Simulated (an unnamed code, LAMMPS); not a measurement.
# Molecular dynamics of a frame of liquid Li(F,Br) from 1000 K, run at 400 K (116 atoms), part 3 of 3

Aim: follow a frame of liquid Li(F,Br) from 1000 K, run at 400 K (116 atoms) for a short time with forces from DFT, then look at structure and electrons in the last frame.

unnamed code; Kohn-Sham DFT, PBE, PAW (set soft_2), plane waves.

The cell: 58 Li, 22 F and 36 Br. The starting topology of bonds comes from the classical model. The cell was made at 1000 K but the dynamics is set to 400 K: the trajectory isn't one at 1000 K. The ion parameters were fitted for water, not for melts. The Brillouin zone is sampled at Γ only, in a cell whose shortest periodic width is 14 Å.

So far, density (g/cm³): step 5 (structure statistics late in the run) 2.24.

**6. Single point at the last frame**

The last frame is solved once more, with the analyses that the dynamics left out.

input.yaml

```yaml
crystal:
  lattice:
    - [13.99184, 0.0, 0.0]
    - [0.0, 13.99184, 0.0]
    - [0.0, 0.0, 13.99184]
  atoms:
    - { symbol: Li, position: [0.14521, 0.96497, 0.53212] }
    - { symbol: Li, position: [0.69611, 0.45451, 0.21243] }
    - { symbol: Li, position: [0.85219, 0.8738, 0.97327] }
    - { symbol: Li, position: [0.89689, 0.67928, 0.53173] }
    - { symbol: Li, position: [0.6559, 0.73105, 0.14622] }
    - { symbol: Li, position: [0.42658, 0.73135, 0.14352] }
    - { symbol: Li, position: [0.66291, 0.68795, 0.49153] }
    - { symbol: Li, position: [0.86245, 0.3021, 0.04226] }
    - { symbol: Li, position: [0.3614, 0.32349, 0.90134] }
    - { symbol: Li, position: [0.44615, 0.36691, 0.59864] }
    - { symbol: Li, position: [0.05271, 0.06707, 0.81561] }
    - { symbol: Li, position: [0.51309, 0.87571, 0.26869] }
    - { symbol: Li, position: [0.98225, 0.11279, 0.64978] }
    - { symbol: Li, position: [0.25632, 0.24821, 0.64591] }
    - { symbol: Li, position: [0.9137, 0.26188, 0.8222] }
    - { symbol: Li, position: [0.73745, 0.24442, 0.21972] }
    - { symbol: Li, position: [0.25227, 0.66733, 0.20488] }
    - { symbol: Li, position: [0.3715, 0.93814, 0.69976] }
    - { symbol: Li, position: [0.12245, 0.29496, 0.8169] }
    - { symbol: Li, position: [0.47386, 0.2119, 0.03424] }
    - { symbol: Li, position: [0.05142, 0.71968, 0.41714] }
    - { symbol: Li, position: [0.70529, 0.27464, 0.9092] }
    - { symbol: Li, position: [0.26623, 0.66047, 0.73902] }
    - { symbol: Li, position: [0.63676, 0.32265, 0.4415] }
    - { symbol: Li, position: [0.26714, 0.56053, 0.56654] }
    - { symbol: Li, position: [0.30582, 0.3466, 0.46163] }
    - { symbol: Li, position: [0.33996, 0.33135, 0.09401] }
    - { symbol: Li, position: [0.40031, 0.13441, 0.57735] }
    - { symbol: Li, position: [0.20347, 0.8288, 0.87503] }
    - { symbol: Li, position: [0.15076, 0.99243, 0.29635] }
    - { symbol: Li, position: [0.24778, 0.43512, 0.70218] }
    - { symbol: Li, position: [0.62398, 0.19297, 0.62802] }
    - { symbol: Li, position: [0.05905, 0.30597, 0.36778] }
    - { symbol: Li, position: [0.80888, 0.89123, 0.48849] }
    - { symbol: Li, position: [0.99955, 0.51988, 0.50643] }
    - { symbol: Li, position: [0.28942, 0.86465, 0.41743] }
    - { symbol: Li, position: [0.78231, 0.17347, 0.50329] }
    - { symbol: Li, position: [0.8113, 0.1076, 0.94713] }
    - { symbol: Li, position: [0.40341, 0.92566, 0.02281] }
    - { symbol: Li, position: [0.15275, 0.06821, 0.09575] }
    - { symbol: Li, position: [0.9698, 0.86199, 0.74013] }
    - { symbol: Li, position: [0.80254, 0.46714, 0.54411] }
    - { symbol: Li, position: [0.92592, 0.37764, 0.23827] }
    - { symbol: Li, position: [0.64924, 0.07354, 0.44636] }
    - { symbol: Li, position: [0.85513, 0.53315, 0.84414] }
    - { symbol: Li, position: [0.80096, 0.74517, 0.35329] }
    - { symbol: Li, position: [0.06147, 0.55402, 0.28147] }
    - { symbol: Li, position: [0.96121, 0.04676, 0.10468] }
    - { symbol: Li, position: [0.09129, 0.6055, 0.77408] }
    - { symbol: Li, position: [0.09286, 0.87769, 0.12904] }
    - { symbol: Li, position: [0.37863, 0.1436, 0.30036] }
    - { symbol: Li, position: [0.25451, 0.65612, 0.98083] }
    - { symbol: Li, position: [0.74565, 0.99623, 0.671] }
    - { symbol: Li, position: [0.53554, 0.28333, 0.24409] }
    - { symbol: Li, position: [0.12453, 0.33998, 0.17695] }
    - { symbol: Li, position: [0.50933, 0.44781, 0.92337] }
    - { symbol: Li, position: [0.74365, 0.98913, 0.15667] }
    - { symbol: Li, position: [0.88224, 0.66536, 0.05401] }
    - { symbol: F, position: [0.2267, 0.31947, 0.74491] }
    - { symbol: F, position: [0.84251, 0.01503, 0.05693] }
    - { symbol: F, position: [0.01143, 0.60477, 0.41713] }
    - { symbol: F, position: [0.99027, 0.99714, 0.73421] }
    - { symbol: F, position: [0.43786, 0.34327, 0.00137] }
    - { symbol: F, position: [0.30639, 0.71687, 0.08762] }
    - { symbol: F, position: [0.64005, 0.18614, 0.49891] }
    - { symbol: F, position: [0.04532, 0.19009, 0.80128] }
    - { symbol: F, position: [0.35395, 0.24979, 0.56711] }
    - { symbol: F, position: [0.66227, 0.34043, 0.25257] }
    - { symbol: F, position: [0.19533, 0.56086, 0.69143] }
    - { symbol: F, position: [0.06657, 0.99166, 0.19386] }
    - { symbol: F, position: [0.35064, 0.45562, 0.60616] }
    - { symbol: F, position: [0.44153, 0.21784, 0.18291] }
    - { symbol: F, position: [0.18836, 0.93097, 0.40005] }
    - { symbol: F, position: [0.76711, 0.03021, 0.52572] }
    - { symbol: F, position: [0.05211, 0.39895, 0.2627] }
    - { symbol: F, position: [0.18674, 0.69877, 0.85026] }
    - { symbol: F, position: [0.83476, 0.25429, 0.91965] }
    - { symbol: F, position: [0.8897, 0.55158, 0.56738] }
    [... 32 atom lines left out ...]
    - { symbol: Br, position: [0.04663, 0.71797, 0.18799] }
    - { symbol: Br, position: [1.0e-05, 0.06175, 0.46206] }
    - { symbol: Br, position: [0.50581, 0.27201, 0.74777] }
    - { symbol: Br, position: [0.45318, 0.01846, 0.39613] }
    - { symbol: Br, position: [0.64152, 0.15151, 0.03452] }
    - { symbol: Br, position: [0.81277, 0.80692, 0.1469] }
kpoints:
  mp_grid: { grid: [1, 1, 1] }
hamiltonian:
  xc: pbe
scf:
  occupations: { method: fixed }
output:
  forces: true
  stress: true
  populations: true
  dos:
    method: { smearing: { sigma: 0.1 } }
    de: 0.1
    projected: { site_lists: { Br: [Br], F: [F], Li: [Li] } }
  eigenvalues: true
  write_density: true
  write_potential: true
  volumetric_format: npy
```

Started as:

```
$ dft run input.yaml --threads 4 --pin off --max-ram 8192MiB --backend cpu --events-out ev --progress --plain --runs-dir out
```

Numbers of over 12 decimals in the logs are rounded to 6 here.

The program printed:

```text
[...]
Crystal: 116 atoms, lattice volume = 2739.205 Å³
Basis set: ecut = 420 eV, 53643 PW (Γ), exchange–correlation on 192×192×192 points (8 copies of the dense FFT grid, shifted against one another)
Bands: 406, of which v1, the nominal top of the filled ones, is band 290 counted from 1 (289 counted from 0)
Symmetry: 1 space group operations
[...]
k-points: 1
[...]
SCF iter   1: F=—  HF=-130013.390591 eV  |F-HF|=—  |Δ(HF+E_count)|=         —  Δρ=9.31e-4  dr2=6.15e-2  ethr=1.77e-3  ⟨swp⟩=5.0  Hψ=1420  notcnv=0  defer=114
[...]
SCF iter   9: F=-130013.394496 eV  HF=-130013.394496 eV  |F-HF|=2.53e-8  |Δ(HF+E_count)|=   1.26e-8  Δρ=1.08e-6  dr2=2.79e-8  ethr=1.72e-11  ⟨swp⟩=27.0  Hψ=4300  notcnv=0
SCF 1 converged in 9 iterations: F = -130013.394496 eV  dr2 = 2.79e-8
[...]
WARN: The input density's exchange-correlation potential varies sharply where the density is thin. Do not read a vacuum level from v_tot or v_xc, or from such a field of the output density. On a cell that repeats whose density bears no net charge and no dipole along the vacuum's axis use v_es (v_loc + v_h of the components); [...]
SCF converged after 9 iterations
Free energy (F): -130013.394496 eV
[...]
Internal energy: -130013.394496 eV  (E = F + TS)
E sigma→0 (E₀):  -130013.394496 eV
Fermi energy:    0.130442 eV
[...]
--- Forces (eV/Å), atoms counted from 1 ---
  atom   1  Li    -0.22560294     0.32313971    -0.49163437
  atom   2  Li     0.05994073     0.48063477     0.21482472
  atom   3  Li     0.05328740     0.03122981     0.31946825
  atom   4  Li    -0.43709900     0.06328464     0.21212320
  atom   5  Li    -0.14510397    -0.26957811     0.05804261
  atom   6  Li    -0.16813805    -0.28626375    -0.25523528
  atom   7  Li    -0.10746089    -0.30975090    -0.02143627
  atom   8  Li     0.32584764     0.02939769     0.64329349
  atom   9  Li    -0.18417240    -0.23859501    -0.54586716
  atom  10  Li     0.03913945     0.05767115     0.16548371
  atom  11  Li     0.28231664    -0.24931925     0.46158542
  atom  12  Li    -0.21428585     0.16853031     0.58832054
  atom  13  Li    -0.16582183    -0.39126510    -0.13050374
  atom  14  Li    -0.21166380    -0.19604819    -0.02098724
[...]
atom 115  Br     0.25734520     0.32960260    -0.10641186
  atom 116  Br    -0.02776362    -0.04883664    -0.11582117
  max |Σ_I F_I| component: 9.92e-5 eV/Å
--- Stress (GPa, compression-positive) ---
       -0.341611      -0.052886      -0.063909
       -0.052885      -1.490680       0.052622
       -0.063907       0.052623      -1.087756
  P = ⅓ Tr σ = -0.9733 GPa (-9.733 kbar)
--- Band table (eV) ---
[...]
--- Löwdin populations: 116 sites ---
  site symbol       q [e]
     0     Li      2.2937
     1     Li      2.3062
     2     Li      2.3221
[...]
115     Br      7.5535
  spilling = 0.006264 (of n_electrons = 580.000000)
```

Wall time 24 s (4 threads of Intel Xeon 6975P-C (Granite Rapids), shared host); peak memory 3.4 GiB; 87 s of CPU time.

The program notes that the exchange-correlation potential is rough where the density is thin.

Read from the output:

| Quantity | Value |
| --- | --- |
| free energy | -130013.3945 eV |
| free energy per atom | -1120.8051 eV/atom |
| SCF cycles | 9 |
| pressure | -0.9733 GPa |
| r.m.s. force component | 0.3554 eV/Å |
| longest force | 2.174 eV/Å |
| Fermi energy | 0.1304 eV |
| gap (highest filled to lowest empty level) | 3.351 eV |
| spilling of the projection | 0.006264 |

Neighbours are counted within 3.30 Å (Li-Br), 2.46 Å (Li-F), the cutoffs taken from the dynamics.

Length of the force by element and coordination:

| element | coordination | atoms | mean length of the force (eV/Å) | spread | least | most |
| --- | --- | --- | --- | --- | --- | --- |
| Br | all | 36 | 0.524 | 0.263 | 0.129 | 1.42 |
| Br | 3 | 8 | 0.566 | 0.209 | 0.145 | 0.796 |
| Br | 4 | 17 | 0.608 | 0.268 | 0.337 | 1.42 |
| Br | 5 | 11 | 0.365 | 0.215 | 0.129 | 0.713 |
| F | all | 22 | 0.727 | 0.403 | 0.0892 | 2.17 |
| F | 3 | 12 | 0.809 | 0.433 | 0.387 | 2.17 |
| F | 4 | 10 | 0.627 | 0.337 | 0.0892 | 1.27 |
| Li | all | 58 | 0.494 | 0.195 | 0.180 | 0.942 |
| Li | 3 | 16 | 0.458 | 0.176 | 0.189 | 0.777 |
| Li | 4 | 35 | 0.511 | 0.198 | 0.215 | 0.942 |
| Li | 5 | 7 | 0.493 | 0.209 | 0.180 | 0.931 |

Löwdin charges by element and coordination (they lack the spilled electrons, 0.031 e an atom on average):

| element | coordination | atoms | mean charge (e) | spread | least | most |
| --- | --- | --- | --- | --- | --- | --- |
| Br | all | 36 | -0.578 | 0.0163 | -0.609 | -0.551 |
| Br | 3 | 8 | -0.595 | 0.0092 | -0.609 | -0.582 |
| Br | 4 | 17 | -0.577 | 0.0148 | -0.607 | -0.556 |
| Br | 5 | 11 | -0.566 | 0.0101 | -0.582 | -0.551 |
| F | all | 22 | -0.769 | 0.0067 | -0.782 | -0.755 |
| F | 3 | 12 | -0.771 | 0.0068 | -0.782 | -0.760 |
| F | 4 | 10 | -0.766 | 0.0051 | -0.773 | -0.755 |
| Li | all | 58 | 0.713 | 0.034 | 0.638 | 0.785 |
| Li | 3 | 16 | 0.723 | 0.0403 | 0.660 | 0.785 |
| Li | 4 | 35 | 0.709 | 0.0309 | 0.638 | 0.778 |
| Li | 5 | 7 | 0.708 | 0.0284 | 0.660 | 0.762 |

States in the cell by windows of 1 eV, zero at the Fermi level; the larger projections on atomic orbitals stand beside the total:

| from (eV) | to (eV) | total | Br p | F p | Li s | Br s |
| --- | --- | --- | --- | --- | --- | --- |
| -18 | -15 | 0.0 | 0.0 | 0.0 | 0.0 | 0.0 |
| -15 | -14 | 7.5 | 0.0 | 0.0 | 0.6 | 6.8 |
| -14 | -13 | 38.8 | 0.0 | 0.0 | 3.2 | 35.5 |
| -13 | -12 | 25.7 | 0.0 | 0.0 | 1.5 | 24.1 |
| -12 | -6 | 0.0 | 0.0 | 0.0 | 0.0 | 0.0 |
| -6 | -5 | 2.4 | 0.0 | 2.3 | 0.1 | 0.0 |
| -5 | -4 | 53.3 | 2.1 | 49.0 | 1.4 | 0.1 |
| -4 | -3 | 68.0 | 6.6 | 58.9 | 1.7 | 0.1 |
| -3 | -2 | 66.4 | 48.8 | 13.5 | 3.3 | 0.2 |
| -2 | -1 | 103.0 | 94.9 | 3.9 | 2.9 | 0.2 |
| -1 | 0 | 53.9 | 51.9 | 0.7 | 0.7 | 0.1 |
| 0 | 1 | 0.9 | 0.9 | 0.0 | 0.0 | 0.0 |
| 1 | 3 | 0.0 | 0.0 | 0.0 | 0.0 | 0.0 |
| 3 | 4 | 2.5 | 0.1 | 0.0 | 1.8 | 0.4 |
| 4 | 5 | 19.4 | 1.3 | 0.3 | 11.4 | 1.4 |

With fixed occupations the program's Fermi level is the highest filled level; weight inside the gap is the broadening of levels at its edges.

Between -26 and -18 eV lie 44 more states.

The stored curve holds about 464 of the 580 electrons; the rest, give or take the few that broadening carries across the Fermi level, lie in deeper levels below its range.

The levels nearest the highest filled one (over half full), pooled over k-points and spins:

| level less the highest filled one (eV) | occupation |
| --- | --- |
| -0.425 | 2 |
| -0.381 | 2 |
| -0.264 | 2 |
| -0.210 | 2 |
| -0.191 | 2 |
| 0 | 2 |
| 3.35 | 0 |
| 4.06 | 0 |
| 4.34 | 0 |
| 4.38 | 0 |
| 4.54 | 0 |
| 4.63 | 0 |

Valence density in the bc plane at fractional x = 0.053, with atoms of Li and F and Br within 0.2 Å of it. It is the smooth field of the valence electrons, not physical close to the nuclei.

Ten steps, logarithmic in the rise over the least value, from '0' (0 e/Å³) to '9' (10 e/Å³), each cell a mean:
```
320001233321000000000000000000001245555
310000001000000111110000000000000235554
110000111000001233321000000000000123332
036622566310012344432100000000000000111
158844899521001233321112100000000000001
323213677410000111110013310000000000012
321001122100000000000000001223221000123
110000000000000000000000013455542100011
000000000000000000000000013543453100000
000000000001122210000000013455543100000
111110000001233321000000001233321000000
234331000001233321001000000011100000001
345442100001122210000123321120000000012
344432100001111000000246643785100000001
122221000027740000000245532574000000000
000000000027741111000112210000000000000
000000000001125764204762001111000000000
310000000000147996314773123333210000123
852000000000125764200111234545421001358
963100000000011211000000245435531001369
431001223321000000000000134554321232235
100012455543100000000000012222110121111
100113543453200000000000000000000012221
210012455543100000000000000000000134444
```
Columns run along b (14.0 Å), rows up along c (14.0 Å). Atoms in or near the plane, at fractional coordinates: Li at (0.07, 0.82), Li at (0.72, 0.42), Li at (0.31, 0.37), Li at (0.55, 0.28), F at (0.19, 0.80), F at (0.99, 0.19), F at (0.40, 0.26), Br at (0.21, 0.05), Br at (0.75, 0.63), Br at (0.72, 0.19).

Electrostatic potential energy in the bc plane at fractional x = 0.053, with atoms of Li and F and Br within 0.2 Å of it. With pseudopotentials it is smooth inside the atoms' cores, unlike the true potential.

Ten even steps from '0' (-43 eV) to '9' (6 eV), each cell a mean:
```
899999998899999999999999999999999971002
899999999999999999999999999999999973114
988899999999999988899999999999999998888
864579766999999876789999999999999999999
852368201698899988899887789999999999999
987789645899999999999875689999999999999
999999999999999999999988889998999999999
999988999999999999999999999631379999999
999888999999999999999999998200038999999
999999999999999999999999998510169999999
999999999999988899998899999988899999999
988899999999988899987889999999999999999
853479999999999999988899998778899999999
975689999998889999999986687324789999999
999999999874358999999997787535889999999
999999999874358999998889999888999999999
999999999988887558986346899999999999999
999999999999983005985336898778999999999
379999999999997458998788983001699999963
159999999999999999999999971000488888851
799999998999999999999999986324788757887
999999731268999999999999999999998777899
999998300028999999999999999999999988899
899999620158999999999999999999999986447
```
Columns run along b (14.0 Å; values clipped at the 3rd and 97th percentile), rows up along c (14.0 Å). Atoms in or near the plane, at fractional coordinates: Li at (0.07, 0.82), Li at (0.72, 0.42), Li at (0.31, 0.37), Li at (0.55, 0.28), F at (0.19, 0.80), F at (0.99, 0.19), F at (0.40, 0.26), Br at (0.21, 0.05), Br at (0.75, 0.63), Br at (0.72, 0.19).

Mean Löwdin charges: Br -0.58, F -0.77, Li +0.71 e (they miss 0.63 % of the electrons, so they add up to more than the cell's charge). The largest share in the top eV of filled states is Br p (97 % of the projected weight), and in the lowest eV of empty states Li s (77 % of the projected weight).

The surroundings of Li44, which has 5 bonded neighbours where the commonest count for Li is 4, nearest first, numbered as they follow in the input and with coordinates relative to it.

| atom | x | y | z | distance (Å) | bonds | Löwdin charge (e) | Fx | Fy | Fz (eV/Å) |
| --- | --- | --- | --- | --- | --- | --- | --- | --- | --- |
| Li44 | 0.00 | 0.00 | 0.00 | 0.00 | 5 | 0.70 | -0.27 | -0.86 | 0.24 |
| F65 | -0.13 | 1.58 | 0.74 | 1.74 | 4 | -0.77 | 0.69 | 1.07 | -0.06 |
| F74 | 1.65 | -0.61 | 1.11 | 2.08 | 4 | -0.75 | -0.28 | -0.41 | 0.63 |
| Br101 | 1.48 | 0.19 | -1.89 | 2.41 | 4 | -0.56 | -0.12 | -0.14 | -0.77 |
| Li37 | 1.86 | 1.40 | 0.80 | 2.46 | 5 | 0.69 | 0.30 | -0.43 | -0.15 |
| Br114 | -2.74 | -0.77 | -0.70 | 2.93 | 5 | -0.57 | -0.17 | -0.06 | -0.21 |
| Li32 | -0.35 | 1.67 | 2.54 | 3.06 | 4 | 0.67 | -0.20 | 0.26 | 0.19 |
| Br110 | -1.54 | -0.47 | 2.75 | 3.19 | 5 | -0.58 | 0.03 | -0.59 | 0.25 |

The column of bonds counts only the pairs Li-Br within 3.30 Å, Li-F within 2.46 Å; other neighbours, such as metal atoms beside each other in a compound, aren't counted, and periodic images can show an atom twice.

**7. Outcome**

| Quantity | Value |
| --- | --- |
| mean temperature, second half | 502.1 K |
| temperature swing, second half | 25.68 K |
| free energy per atom | -1120.8051 eV/atom |
| pressure | -0.9733 GPa |
| r.m.s. force component | 0.3554 eV/Å |
| gap (highest filled to lowest empty level) | 3.351 eV |
| wall time of the 3 DFT runs | 28 min |

In words: Over the second half of 204 fs the temperature averages 502 K with swings of 26 K r.m.s. The mean temperature of 502 K lies well off the 400 K of the input, so the thermostat hasn't yet brought the run to equilibrium. The count of bonds goes from 237 in the first frame to 223 in the last, by one set of cutoffs: 41 pairs passed out of them and 27 came within. The run spans 0.20 ps, too short for its means to be equilibrium values. Counting bonds as in the table, 47 % of Br atoms have 4, 55 % of F atoms have 3 and 60 % of Li atoms have 4 bonded neighbours. Between filled and empty levels lie 3.35 eV (at Γ alone); a semilocal functional tends to put such gaps too low. In a disordered cell it changes from sample to sample and from frame to frame.

Caveats: The network of bonds at the start is that of the classical potential that made the cell; in DFT 41 of its 237 bonded pairs passed out of the cutoffs and 27 came within them. The pressure of a single frame lacks the kinetic term, about 0.29 GPa here.

[Logs are printed without paths, hosts, clocks, repeated set-up lines and the standing remarks that a program may print on its own settings, such as how far it seeks lower states.]

[Hosts, paths, dates, database ids (printed as entryN), source tags and the programs' standing remarks are cut or masked in the printed files.]
